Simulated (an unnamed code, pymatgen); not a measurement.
# What cell gives these lines?

The list is the powder pattern of one crystalline phase, taken with neutrons of λ = 1.1545 Å. It contains La, As, Co and F. Its calculated density is 6.38 g/cm³.

Calculated pattern (pymatgen): kinematic powder neutron diffraction, constant wavelength, bound coherent scattering lengths of natural elements, Lorentz factor 1/(sin² θ cos θ), nuclear scattering alone, no thermal factor. Listed are lines of intensity 2 or more between 2° and 65°, the first 20.

2θ in degrees (relative intensity): 15.661 (14), 19.309 (7.2), 20.812 (47), 21.128 (2.1), 28.773 (100), 29.139 (5.3), 30.054 (68), 34.062 (6.2), 35.971 (8.8), 36.272 (8.6), 36.841 (32), 37.427 (8.9), 39.194 (13), 42.354 (11), 43.020 (35), 44.945 (7.8), 47.029 (3.4), 47.556 (5.3), 48.251 (10), 48.724 (11)

Q: What are the crystal system, the lattice parameters and the possible space groups?

The lines index on tetragonal axes, where 1/d² = (h² + k²)/a² + l²/c². Least squares over the listed lines gives 1/a² = 0.050433 and 1/c² = 0.005275 Å⁻².

| 2θ (°) | 1/d² obs | hkl | 1/d² calc |
| --- | --- | --- | --- |
| 15.661 | 0.05571 | 101 | 0.05571 |
| 19.309 | 0.08441 | 004 | 0.08440 |
| 20.812 | 0.09791 | 103 | 0.09791 |
| 21.128 | 0.10087 | 110 | 0.10087 |
| 28.773 | 0.18526 | 114 | 0.18527 |
| 29.139 | 0.18990 | 006 | 0.18990 |
| 30.054 | 0.20174 | 200 | 0.20173 |
| 34.062 | 0.25744 | 211 | 0.25744 |
| 35.971 | 0.28613 | 204 | 0.28614 |
| 36.272 | 0.29077 | 116 | 0.29077 |
| 36.841 | 0.29965 | 213 | 0.29964 |
| 37.427 | 0.30891 | 107 | 0.30891 |
| 39.194 | 0.33760 | 008 | 0.33761 |
| 42.354 | 0.39164 | 206 | 0.39164 |
| 43.020 | 0.40347 | 220 | 0.40347 |
| 44.945 | 0.43847 | 118 | 0.43847 |
| 47.029 | 0.47772 | 109 | 0.47772 |
| 47.556 | 0.48787 | 224 | 0.48787 |
| 48.251 | 0.50137 | 303 | 0.50138 |
| 48.724 | 0.51065 | 217 | 0.51065 |

Cell: a = 4.4529 Å, c = 13.7684 Å; volume 273.0 Å³.

All indices obey h+k+l=2n, so the lattice is body-centred (I). The space group sets no further condition on zones or rows. Absences alone leave I4, I-4, I4/m, I422, I4mm, I-4m2, I-42m and I4/mmm; intensities must choose among them.

The cell's mass is ρV/1.6605 = 1049 u, which 2 × La2CoAs2F2 (524.58 u each) matches.

The structure behind the pattern is La2CoAs2F2 in I4/mmm (no. 139):

| site | atom | x | y | z |
| --- | --- | --- | --- | --- |
| 4e | La | 1/2 | 1/2 | 0.1476 |
| 4c | As | 1/2 | 0 | 0 |
| 2a | Co | 0 | 0 | 0 |
| 4d | F | 1/2 | 0 | 1/4 |

A made-up structure: cell and coordinates come from a PBEsol relaxation of a made-up starting structure.

Wall times of the underlying runs (La2CoAs2F2), all on 4 threads of Arm Neoverse V2, shared host:

| program | run | level | atoms | k-mesh | cutoff | wall time |
| --- | --- | --- | --- | --- | --- | --- |
| pymatgen | neutron powder pattern | – | – | – | – | 1.4 s |
| unnamed code | cell relaxation | PBEsol, spin-polarised | 7 | 9×9×9 | 420 eV | 4.3 min |

[A formula made up here can match a known compound.]
